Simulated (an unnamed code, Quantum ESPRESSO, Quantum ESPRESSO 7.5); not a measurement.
**In chain with one P atom in line: ballistic transmission**

Wanted: the transmission near the Fermi level and the conductance of this junction: In chain with one P atom in line.

Main program and level: Quantum ESPRESSO 7.5; plane-wave DFT, PBE, GBRV ultrasoft pseudopotentials (cross-check by the unnamed code with PAW datasets).

### Step 1. The starting structure

The cell holds 11 atoms: 10 In and 1 P. Cell: a = 7.500 Å, b = 7.500 Å, c = 31.466 Å, α = 90.0°, β = 90.0°, γ = 90.0°. Regions: left lead, 5 atoms (5 In); channel, 1 atom (1 P); right lead, 5 atoms (5 In). Vacuum lies along a and b. The structure is stacked along c, and the current runs across the ab planes.

### Step 2. SCF with pw.x

One periodic cell holds a stretch of lead, the junction and more lead; the atoms stay as built.

File scf.in:

```
&control
  prefix = 'scf'
  outdir = './out'
  pseudo_dir = './pseudo'
  calculation = 'scf'
  tprnfor = .true.
/
&system
  ibrav = 0
  nat = 11
  ntyp = 2
  ecutwfc = 34
  ecutrho = 170
  occupations = 'smearing'
  smearing = 'mv'
  degauss = 0.01
/
&electrons
  conv_thr = 1e-07
  mixing_beta = 0.25
  electron_maxstep = 120
  mixing_mode = 'local-TF'
/
ATOMIC_SPECIES
  In  114.8180  in_pbe_v1.4.uspp.F.UPF
  P   30.9738  p_pbe_v1.5.uspp.F.UPF
CELL_PARAMETERS angstrom
  7.50000000000000 0.00000000000000 0.00000000000000
  0.00000000000000 7.50000000000000 0.00000000000000
  0.00000000000000 0.00000000000000 31.46620000000000
ATOMIC_POSITIONS crystal
  In  0.500000000000 0.500000000000 0.000000000000
  In  0.500000000000 0.500000000000 0.093751390381
  In  0.500000000000 0.500000000000 0.187502780762
  In  0.500000000000 0.500000000000 0.281254171142
  In  0.500000000000 0.500000000000 0.375005561523
  P   0.500000000000 0.500000000000 0.453124304810
  In  0.500000000000 0.500000000000 0.531243048096
  In  0.500000000000 0.500000000000 0.624994438477
  In  0.500000000000 0.500000000000 0.718745828858
  In  0.500000000000 0.500000000000 0.812497219238
  In  0.500000000000 0.500000000000 0.906248609619
K_POINTS automatic
  1 1 3 0 0 0
```

Launch:

```bash
> OMP_NUM_THREADS=1 mpirun -n 2 pw.x -nk 1 -in scf.in > scf.out
```

What it wrote:

```text
Program PWSCF v.7.5 starts
[citation notice left out]

     Parallel version (MPI & OpenMP), running on       2 processor cores
     Number of MPI processes:                 2
     Threads/MPI process:                     1

     MPI processes distributed on     1 nodes
[...]
Current dimensions of program PWSCF are:
     Max number of different atomic species (ntypx) = 10
     Max number of k-points (npk) =  40000
     Max angular momentum in pseudopotentials (lmaxx) =  4
     Message from routine setup:
     using ibrav=0 with symmetry is DISCOURAGED, use correct ibrav instead

     R & G space division:  proc/nbgrp/npool/nimage =       2
     Subspace diagonalization in iterative solution of the eigenvalue problem:
     a serial algorithm will be used

     Parallelization info
     --------------------
     sticks:   dense  smooth     PW     G-vecs:    dense   smooth      PW
     Min        1354    1088    276               223536   160022   20380
     Max        1355    1089    277               223555   160031   20387
     Sum        2709    2177    553               447091   320053   40767

     Using Slab Decomposition

     bravais-lattice index     =            0
     lattice parameter (alat)  =      14.1729  a.u.
     unit-cell volume          =   11944.3749 (a.u.)^3
     number of atoms/cell      =           11
     number of atomic types    =            2
     number of electrons       =       135.00
     number of Kohn-Sham states=           82
     kinetic-energy cutoff     =      34.0000  Ry
     charge density cutoff     =     170.0000  Ry
     scf convergence threshold =      1.0E-07
     mixing beta               =       0.2500
     number of iterations used =            8  local-TF  mixing
     Exchange-correlation=  SLA  PW   PBX  PBC
                           (   1   4   3   4   0   0   0)

     celldm(1)=  14.172946  celldm(2)=   0.000000  celldm(3)=   0.000000
     celldm(4)=   0.000000  celldm(5)=   0.000000  celldm(6)=   0.000000

     crystal axes: (cart. coord. in units of alat)
               a(1) = (   1.000000   0.000000   0.000000 )
               a(2) = (   0.000000   1.000000   0.000000 )
               a(3) = (   0.000000   0.000000   4.195493 )

     reciprocal axes: (cart. coord. in units 2 pi/alat)
               b(1) = (  1.000000  0.000000  0.000000 )
               b(2) = (  0.000000  1.000000  0.000000 )
               b(3) = (  0.000000  0.000000  0.238351 )

     PseudoPot. # 1 for In read from file:
     ./pseudo/in_pbe_v1.4.uspp.F.UPF
     Pseudo is Ultrasoft + core correction, Zval = 13.0
     Generated by new atomic code, or converted to UPF format
     Using radial grid of  889 points,  6 beta functions with:
                l(1) =   0
                l(2) =   0
                l(3) =   1
                l(4) =   1
                l(5) =   2
                l(6) =   2
     Q(r) pseudized with  6 coefficients,  rinner =    1.400   1.400   1.400
                                                       1.400   1.400

     PseudoPot. # 2 for P  read from file:
     ./pseudo/p_pbe_v1.5.uspp.F.UPF
     Pseudo is Ultrasoft + core correction, Zval =  5.0
     Generated by new atomic code, or converted to UPF format
     Using radial grid of  903 points,  6 beta functions with:
                l(1) =   0
                l(2) =   0
                l(3) =   1
                l(4) =   1
                l(5) =   2
                l(6) =   2
     Q(r) pseudized with  8 coefficients,  rinner =    1.300   1.300   1.300
                                                       1.300   1.300

     atomic species   valence    mass     pseudopotential
     In               13.00   114.81800     In( 1.00)
     P                 5.00    30.97380     P ( 1.00)

      8 Sym. Ops. (no inversion) found

   Cartesian axes

     site n.     atom                  positions (alat units)
         1        In     tau(   1) = (   0.5000000   0.5000000   0.0000000  )
         2        In     tau(   2) = (   0.5000000   0.5000000   0.3933333  )
         3        In     tau(   3) = (   0.5000000   0.5000000   0.7866667  )
         4        In     tau(   4) = (   0.5000000   0.5000000   1.1800000  )
         5        In     tau(   5) = (   0.5000000   0.5000000   1.5733333  )
         6        P      tau(   6) = (   0.5000000   0.5000000   1.9010800  )
         7        In     tau(   7) = (   0.5000000   0.5000000   2.2288267  )
         8        In     tau(   8) = (   0.5000000   0.5000000   2.6221600  )
         9        In     tau(   9) = (   0.5000000   0.5000000   3.0154933  )
        10        In     tau(  10) = (   0.5000000   0.5000000   3.4088267  )
        11        In     tau(  11) = (   0.5000000   0.5000000   3.8021600  )

     number of k points=     2  Marzari-Vanderbilt smearing, width (Ry)=  0.0100
                       cart. coord. in units 2pi/alat
        k(    1) = (   0.0000000   0.0000000   0.0000000), wk =   0.6666667
        k(    2) = (   0.0000000   0.0000000   0.0794503), wk =   1.3333333

     Dense  grid:   447091 G-vectors     FFT dimensions: (  60,  60, 250)

     Smooth grid:   320053 G-vectors     FFT dimensions: (  54,  54, 225)

     Estimated max dynamical RAM per process >     999.41 MB

     Estimated total dynamical RAM >       1.95 GB

     Check: negative core charge=   -0.000001

     Initial potential from superposition of free atoms

     starting charge     119.9998, renormalised to     135.0000

     negative rho (up, down):  1.317E-02 0.000E+00
     Starting wfcs are   94 randomized atomic wfcs

     total cpu time spent up to now is        8.5 secs

     per-process dynamical memory:   226.4 Mb

     Self-consistent Calculation

     iteration #  1     ecut=    34.00 Ry     beta= 0.25
     Davidson diagonalization with overlap
     ethr =  1.00E-02,  avg # of iterations =  3.0

     negative rho (up, down):  5.055E-01 0.000E+00

     total cpu time spent up to now is       34.7 secs

     total energy              =   -1354.98816230 Ry
     estimated scf accuracy    <     162.21335745 Ry

     iteration #  2     ecut=    34.00 Ry     beta= 0.25
[...]
negative rho (up, down):  1.152E+00 0.000E+00

[...]
total energy              =   -1349.95057307 Ry
     estimated scf accuracy    <      57.47355168 Ry

     iteration #  3     ecut=    34.00 Ry     beta= 0.25
[...]
negative rho (up, down):  1.369E+00 0.000E+00

[...]
total energy              =   -1349.85957728 Ry
     estimated scf accuracy    <      11.97381374 Ry

[...]
total energy              =   -1349.26141222 Ry
     estimated scf accuracy    <       0.64619192 Ry

     iteration #  7     ecut=    34.00 Ry     beta= 0.25
[...]
negative rho (up, down):  8.031E-01 0.000E+00

[...]
total energy              =   -1349.38225463 Ry
     estimated scf accuracy    <       0.77147030 Ry

     iteration #  8     ecut=    34.00 Ry     beta= 0.25
[...]
negative rho (up, down):  7.878E-01 0.000E+00

[...]
total energy              =   -1349.38633616 Ry
     estimated scf accuracy    <       0.78036577 Ry

     iteration #  9     ecut=    34.00 Ry     beta= 0.25
[...]
negative rho (up, down):  4.812E-01 0.000E+00

[...]
total energy              =   -1349.31276689 Ry
     estimated scf accuracy    <       1.00314289 Ry

     iteration # 10     ecut=    34.00 Ry     beta= 0.25
[...]
negative rho (up, down):  3.172E-01 0.000E+00

[...]
total energy              =   -1349.37139805 Ry
     estimated scf accuracy    <       0.12989870 Ry

     iteration # 11     ecut=    34.00 Ry     beta= 0.25
[...]
negative rho (up, down):  2.743E-01 0.000E+00

[...]
total energy              =   -1349.39023767 Ry
     estimated scf accuracy    <       0.41344086 Ry

     iteration # 12     ecut=    34.00 Ry     beta= 0.25
[...]
negative rho (up, down):  2.613E-01 0.000E+00

[...]
total energy              =   -1349.39044876 Ry
     estimated scf accuracy    <       0.30952627 Ry

     iteration # 13     ecut=    34.00 Ry     beta= 0.25
[...]
negative rho (up, down):  2.627E-01 0.000E+00

[...]
total energy              =   -1349.38651486 Ry
     estimated scf accuracy    <       0.28957696 Ry

     iteration # 14     ecut=    34.00 Ry     beta= 0.25
[...]
negative rho (up, down):  2.621E-01 0.000E+00

[...]
total energy              =   -1349.38626145 Ry
     estimated scf accuracy    <       0.27417640 Ry

[...]
iteration # 23     ecut=    34.00 Ry     beta= 0.25
[...]
negative rho (up, down):  6.018E-03 0.000E+00

[...]
total energy              =   -1349.30398859 Ry
     estimated scf accuracy    <       0.00065194 Ry

     iteration # 24     ecut=    34.00 Ry     beta= 0.25
[...]
negative rho (up, down):  6.487E-03 0.000E+00

[...]
total energy              =   -1349.30405680 Ry
     estimated scf accuracy    <       0.00006182 Ry

     iteration # 25     ecut=    34.00 Ry     beta= 0.25
[...]
negative rho (up, down):  6.749E-03 0.000E+00

[...]
total energy              =   -1349.30406092 Ry
     estimated scf accuracy    <       0.00009523 Ry

     iteration # 26     ecut=    34.00 Ry     beta= 0.25
[...]
negative rho (up, down):  6.140E-03 0.000E+00

[...]
total energy              =   -1349.30405488 Ry
     estimated scf accuracy    <       0.00004056 Ry

     iteration # 27     ecut=    34.00 Ry     beta= 0.25
[...]
negative rho (up, down):  6.031E-03 0.000E+00

[...]
total energy              =   -1349.30406079 Ry
     estimated scf accuracy    <       0.00000109 Ry

     iteration # 28     ecut=    34.00 Ry     beta= 0.25
[...]
negative rho (up, down):  5.991E-03 0.000E+00

[...]
total energy              =   -1349.30406153 Ry
     estimated scf accuracy    <       0.00000078 Ry

     iteration # 29     ecut=    34.00 Ry     beta= 0.25
[...]
negative rho (up, down):  6.008E-03 0.000E+00

[...]
total energy              =   -1349.30406154 Ry
     estimated scf accuracy    <       0.00000046 Ry

     iteration # 30     ecut=    34.00 Ry     beta= 0.25
[...]
negative rho (up, down):  6.010E-03 0.000E+00

[...]
End of self-consistent calculation

          k = 0.0000 0.0000 0.0000 ( 39991 PWs)   bands (ev):

   -16.5707 -16.5620 -16.4382 -16.4381 -16.4379 -16.4378 -16.4291 -16.3995
   -16.3995 -16.3994 -16.3994 -16.3035 -16.2213 -16.2213 -16.1800 -16.1797
   -16.1778 -16.1720 -16.1720 -16.1624 -16.1621 -16.1547 -16.1544 -16.1536
   -16.1533 -16.1246 -16.1243 -16.1238 -16.1234 -16.1204 -16.1204 -16.0540
   -16.0540 -16.0334 -15.9826 -15.9816 -15.9816 -15.9660 -15.9658 -15.9658
   -15.9656 -15.9412 -15.9412 -15.9024 -15.8801 -15.8801 -15.8767 -15.8767
   -15.8420 -15.7585 -10.3799  -7.5962  -7.5665  -7.3027  -7.1092  -6.5161
    -6.4512  -5.4808  -5.3586  -4.0400  -3.8885  -2.2723  -2.0229  -2.0229
    -1.8546  -1.3807  -1.3807  -1.3094  -1.3094  -0.9939  -0.9939  -0.7519
    -0.7519  -0.1590  -0.1590  -0.0259   0.0934   0.0934   0.3155   0.9334
     0.9506   0.9507

          k = 0.0000 0.0000 0.0795 ( 40006 PWs)   bands (ev):

   -16.5686 -16.5643 -16.4382 -16.4381 -16.4379 -16.4378 -16.4279 -16.3994
   -16.3994 -16.3994 -16.3994 -16.3064 -16.2213 -16.2213 -16.1800 -16.1797
   -16.1720 -16.1720 -16.1720 -16.1624 -16.1621 -16.1548 -16.1544 -16.1536
   -16.1533 -16.1246 -16.1243 -16.1238 -16.1234 -16.1204 -16.1204 -16.0540
   -16.0540 -16.0494 -15.9816 -15.9816 -15.9660 -15.9658 -15.9658 -15.9656
   -15.9568 -15.9412 -15.9412 -15.9202 -15.8801 -15.8801 -15.8767 -15.8767
   -15.8372 -15.7590 -10.3799  -7.6168  -7.5235  -7.3664  -7.0061  -6.7383
    -6.1737  -5.8202  -4.9832  -4.4789  -3.4387  -2.6987  -2.0228  -2.0228
    -1.4017  -1.4017  -1.3758  -1.2591  -1.2591  -1.0674  -1.0674  -0.6551
    -0.6551  -0.5994  -0.3054  -0.3054   0.2830   0.2830   0.6592   0.6592
     0.9164   0.9397

     the Fermi energy is    -1.2873 ev

!    total energy              =   -1349.30406159 Ry
     estimated scf accuracy    <       0.00000008 Ry
     smearing contrib. (-TS)   =      -0.00550106 Ry
     internal energy E=F+TS    =   -1349.29856052 Ry

     The total energy is F=E-TS. E is the sum of the following terms:
     one-electron contribution =   -1449.37518774 Ry
     hartree contribution      =     779.02045075 Ry
     xc contribution           =    -382.19345898 Ry
     ewald contribution        =    -296.75036456 Ry

     convergence has been achieved in  30 iterations

     negative rho (up, down):  6.010E-03 0.000E+00

     Forces acting on atoms (cartesian axes, Ry/au):

     atom    1 type  1   force =     0.00000000    0.00000000   -0.00069183
     atom    2 type  1   force =     0.00000000    0.00000000   -0.00234166
     atom    3 type  1   force =     0.00000000    0.00000000   -0.00851719
     atom    4 type  1   force =     0.00000000    0.00000000   -0.00428551
     atom    5 type  1   force =     0.00000000    0.00000000    0.03230519
     atom    6 type  2   force =     0.00000000    0.00000000    0.00002602
     atom    7 type  1   force =     0.00000000    0.00000000   -0.03248158
     atom    8 type  1   force =     0.00000000    0.00000000    0.00450109
     atom    9 type  1   force =     0.00000000    0.00000000    0.00845160
     atom   10 type  1   force =     0.00000000    0.00000000    0.00244047
     atom   11 type  1   force =     0.00000000    0.00000000    0.00059341

     Total force =     0.047891     Total SCF correction =     0.000594

[...]
=------------------------------------------------------------------------------=
   JOB DONE.
=------------------------------------------------------------------------------=
```

It took 10 min on 2 MPI ranks of Arm Neoverse N1, shared host; peak memory 1.9 GiB; 21 min of CPU time.

Numbers from this step:

| Property | Result |
| --- | --- |
| free energy | -18358.2170 eV |
| Fermi energy | -1.287 eV |

The program's own clock; routines nest. Time by routine:

| routine | wall time (s) | calls |
| --- | --- | --- |
| PWSCF | 617.2 | 1 |
| electrons | 603.4 | 1 |
| c_bands | 336.2 | 30 |
| cegterg | 327.1 | 60 |
| h_psi | 223.4 | 264 |
| fftw | 193.2 | 26938 |
| vloc_psi | 168.8 | 264 |
| sum_band | 127.4 | 30 |
| newd | 73.48 | 31 |
| mix_rho | 59.88 | 30 |
| calbec | 39.76 | 332 |
| ffts | 37.07 | 3628 |
| h_psi:calbec | 26.73 | 264 |
| add_vuspsi | 26.39 | 264 |

The run needed 30 iterations to bring the estimated error under 1e-07 Ry; the largest force on any atom, held or free, is 0.84 eV/Å.

[end of part 1 of 4]

[Logs are printed without paths, hosts, clocks, repeated set-up lines and the standing remarks that a program may print on its own settings, such as how far it seeks lower states.]

[Hosts, paths, dates, database ids (printed as entryN), source tags and the programs' standing remarks are cut or masked in the printed files.]

[Maps of the electrostatic potential energy from the unnamed code leave out the sawtooth potential of an applied field or a dipole correction, so their vacuum need not be flat; planar profiles and work functions include it.]
